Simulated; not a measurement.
# Collinear magnetic orders of 1 ML Mn on Ta(110), 2 substrate layers, part 2 of 2

Aim: find out whether 1 ML Mn on Ta(110), 2 substrate layers carries moments, and which collinear order costs least.

Plane-wave spin-polarised DFT; first run at PBEsol; each input names its own settings.

So far, largest site moment (μB): step 4 (run 1 (ferro +)) 3.18.

### Step 5. Start 2: antiferro q=(1/2,1/2,0) +−

Level of this step: PBEsol; plane-wave spin-polarised DFT, collinear, PAW, self-consistent single point; PAW set soft_1.

Wavevectors q are in fractions of the reciprocal vectors of the first cell as typed.

Opposed moments come next; the k mesh has the same density, so that energies compare.

This order needs a doubled cell of 6 atoms.

The input, input.yaml:

```yaml
crystal:
  lattice:
    - [3.30256, -4.670526, 0.0]
    - [3.30256, 0.0, 0.0]
    - [0.0, 0.0, 18.471509]
  atoms:
    - { symbol: Ta, position: [0.0, 0.0, 0.38637853] }
    - { symbol: Ta, position: [0.5, 0.0, 0.38637853] }
    - { symbol: Ta, position: [0.0, 0.5, 0.50592489] }
    - { symbol: Ta, position: [0.5, 0.5, 0.50592489] }
    - { symbol: Mn, position: [0.0, 0.0, 0.61308358], spin: 3.5 }
    - { symbol: Mn, position: [0.5, 0.0, 0.61308358], spin: -3.5 }
magnetization:
  spin_polarized: true
kpoints:
  mp_grid: { grid: [6, 12, 1] }
hamiltonian:
  xc: pbesol
  pseudopotentials: { kind: paw, paw: { folder: soft_1 }, xc_functional: pbe }
scf:
  occupations: { method: fermi_dirac, width: 0.1 }
  lower_state_search: "off"
checkpoint:
  write: ground.run
  compress: false
  write_wavefunctions: false
  write_every: 100000
```

Command:

```sh
dft run input.yaml --threads 4 --pin off --max-ram 8192MiB --backend cpu --events-out ev --progress --plain --runs-dir out
```

Numbers of over 12 decimals in the logs are rounded to 6 here.

Output:

```text
[...]
Crystal: 6 atoms, lattice volume = 284.917 Å³
Basis set: ecut = 420 eV, 5609 PW (Γ)
Bands: 54, of which v1, the nominal top of the filled ones, is band 41 counted from 1 (40 counted from 0)
Symmetry: 4 space group operations
[...]
k-points: 25 of 72
[...]
Starting moments: Σ|m| = 7 μB on 2 of 6 sites
Starting magnetic order: antiferromagnet; a translation exchanges its spin sublattices: spin-degenerate at every k-point
[...]
SCF iter   1: F=—  HF=-46966.153575 eV  |F-HF|=—  |Δ(HF+E_count)|=         —  Δρ=2.00e-2 (↑2.00e-2 ↓2.00e-2)  dr2=3.97e1  dr2_m=4.25e-2  M=0.000 μB ∫|m|=7.214 μB  β_m=0.30  ethr=3.10e-3  ⟨swp⟩=8.9  Hψ=6069  notcnv=0
[...]
SCF iter  13: F=-46961.837508 eV  HF=-46961.837508 eV  |F-HF|=1.54e-8  |Δ(HF+E_count)|=   1.78e-7  Δρ=1.09e-6 (↑1.09e-6 ↓1.09e-6)  dr2=3.44e-8  dr2_m=1.55e-9  M=0.000 μB ∫|m|=7.652 μB  ethr=1.22e-10  ⟨swp⟩=3.0  Hψ=2938  notcnv=0
SCF 1 converged in 13 iterations: F = -46961.837508 eV  dr2 = 3.44e-8
[...]
SCF converged after 13 iterations
Magnetization: 0.0000 μB (41.0000 up, 41.0000 down)
Absolute magnetization: 7.6547 μB (∫|ρ↑−ρ↓|, with the PAW one-centre terms)
[...]
Per-site moments (μB) at R_I (Å): [(0.00948665, 1.137399), (-0.00948665, 1.137399), (-0.200511, 1.063313), (0.200511, 1.063313), (3.190356, 1.063313), (-3.190356, 1.063313)]
Free energy (F): -46961.837508 eV
[...]
Internal energy: -46961.595506 eV  (E = F + TS)
E sigma→0 (E₀):  -46961.716507 eV
Entropy (-TS):   -0.242002 eV (-40.334 meV/atom)
Fermi energy:    3.403340 eV
[...]
```

Wall time 19 s (4 threads of Arm Neoverse N1, shared host); peak memory 0.87 GiB.

Site moment by atom:

| atom | site moment (μB) |
| --- | --- |
| Ta1 | 0.01 |
| Ta2 | -0.01 |
| Ta3 | -0.20 |
| Ta4 | 0.20 |
| Mn5 | 3.19 |
| Mn6 | -3.19 |

The run ends antiferromagnetic, with moments up to 3.19 μB, 37.9 meV an atom below the first run in free energy.

### Step 6. Order 3, typed as antiferro q=(0,1/2,0) +−

A self-consistent run from these starting moments shows which magnetic state they lead to.

The cell is doubled to 6 atoms to hold this order.

This run holds the same structure in another cell (a 5.720 → 2.860 Å, b 3.303 → 5.720 Å, γ 54.7 → 109.5°).

input.yaml, the sections that differ from step 5:

```yaml
crystal:
  lattice:
    - [1.65128, -2.335263, 0.0]
    - [3.30256, 4.670526, 0.0]
    - [0.0, 0.0, 18.471509]
  atoms:
    - { symbol: Ta, position: [0.0, 0.0, 0.38637853] }
    - { symbol: Ta, position: [0.0, 0.5, 0.38637853] }
    - { symbol: Ta, position: [0.5, 0.25, 0.50592489] }
    - { symbol: Ta, position: [0.5, 0.75, 0.50592489] }
    - { symbol: Mn, position: [0.0, 0.0, 0.61308358], spin: 3.5 }
    - { symbol: Mn, position: [0.0, 0.5, 0.61308358], spin: -3.5 }
kpoints:
  mp_grid: { grid: [12, 6, 1] }
# magnetization, hamiltonian, scf, checkpoint: as in step 5
```

Output:

```text
[...]
Crystal: 6 atoms, lattice volume = 284.917 Å³
Basis set: ecut = 420 eV, 5561 PW (Γ)
Bands: 54, of which v1, the nominal top of the filled ones, is band 41 counted from 1 (40 counted from 0)
Symmetry: 2 space group operations
[...]
k-points: 38 of 72
[...]
Starting moments: Σ|m| = 7 μB on 2 of 6 sites
[...]
Per-site moments (μB) at R_I (Å): [(-0.018252, 1.137399), (0.018252, 1.137399), (-3.727005114289212e-17, 1.063313), (-8.058412780120353e-17, 1.063313), (3.185440, 1.063313), (-3.185440, 1.063313)]
Free energy (F): -46961.611690 eV
[...]
Internal energy: -46961.354636 eV  (E = F + TS)
E sigma→0 (E₀):  -46961.483163 eV
Entropy (-TS):   -0.257054 eV (-42.842 meV/atom)
Fermi energy:    3.420549 eV
[...]
[key lines of the parts left out:]
SCF converged after 15 iterations
Magnetization: 0.0000 μB (41.0000 up, 41.0000 down)
```

Elapsed: 36 s, on 4 threads; peak memory 1 GiB.

Site moment by atom:

| atom | site moment (μB) |
| --- | --- |
| Ta1 | -0.02 |
| Ta2 | 0.02 |
| Ta3 | 0.00 |
| Ta4 | 0.00 |
| Mn5 | 3.19 |
| Mn6 | -3.19 |

The run ends antiferromagnetic, with moments up to 3.19 μB, 0.224 meV an atom below the first run in free energy.

### Step 7. Ranking

Lowest of the starts tried; no proof of the ground state. Ranking, by row:

| typed order | final state | order kept | energy over the lowest (meV an atom) | energy (meV a magnetic atom) | largest moment (μB) | net moment (μB a cell) | atoms |
| --- | --- | --- | --- | --- | --- | --- | --- |
| antiferro q=(1/2,1/2,0) +- | antiferromagnetic | yes | 0 | 0 | 3.19 | 0 | 6 |
| antiferro q=(0,1/2,0) +- | antiferromagnetic | yes | 37.64 | 112.9 | 3.185 | 0 | 6 |
| ferro + | ferromagnetic | yes | 37.86 | 113.6 | 3.177 | 3.24 | 3 |

### Step 8. Do the couplings give these energies?

Couplings from a run on the lowest state (constrained moments), for some of the shells:

| pair | distance (Å) | mean J (meV) | range within the shell (meV) |
| --- | --- | --- | --- |
| Mn–Mn | 2.86 | 1.62 | 0 |
| Mn–Mn | 3.30 | 15.8 | 0 |
| Mn–Mn | 4.67 | 1.47 | 0 |
| Mn–Mn | 5.48 | -5.78 | 0 |
| Mn–Mn | 5.72 | 2.30 | 0 |
| Mn–Mn | 6.61 | -4.14 | 0 |
| Mn–Mn | 7.20 | -0.957 | 0 |

With E = −Σ J e·e over ordered pairs, summed pair by pair out to 8.09 Å, the orders cost (meV a magnetic atom):

| typed order | self-consistent | from the couplings |
| --- | --- | --- |
| antiferro q=(1/2,1/2,0) +- | 0.0 | 0.0 |
| antiferro q=(0,1/2,0) +- | 112.9 | 92.3 |
| ferro + | 113.6 | 40.9 |

### Step 9. Summary of results

- lowest state found: antiferromagnetic (typed antiferro q=(1/2,1/2,0) +−)
- largest site moment in that state: 3.19 μB
- net moment a cell in that state: 0 μB
- next state: antiferromagnetic, 113 meV a magnetic atom higher

Of the runs that finished, the antiferromagnetic state from the start «antiferro q=(1/2,1/2,0) +−» lies lowest, with moments up to 3.19 μB, 113 meV a magnetic atom below the next, another antiferromagnetic state. The moments on Mn change by no more than 1 % between the orders, so they keep their size. The couplings rank the orders otherwise than the self-consistent runs; why was not tested.

What this leaves open: Only free energies at a smearing of 0.1 eV are compared; with states at the Fermi level the differences shift at zero width. Only the starts of this study were tried, which is no proof of the ground state: further patterns and wavevectors are not in the ranking. The program's own search for lower states was off in the run that this rests on.

[Logs and program files are shortened in this print: banners, set-up blocks, solver, clock and traceback lines can be left out without a mark of their own.]

[Logs are printed without paths, hosts, clocks, repeated set-up lines and the standing remarks that a program may print on its own settings, such as how far it seeks lower states.]

[Hosts, paths, dates, database ids (printed as entryN), source tags and the programs' standing remarks are cut or masked in the printed files.]

[Where a cell is said to come from a database of computed structures, the database is the Materials Project.]
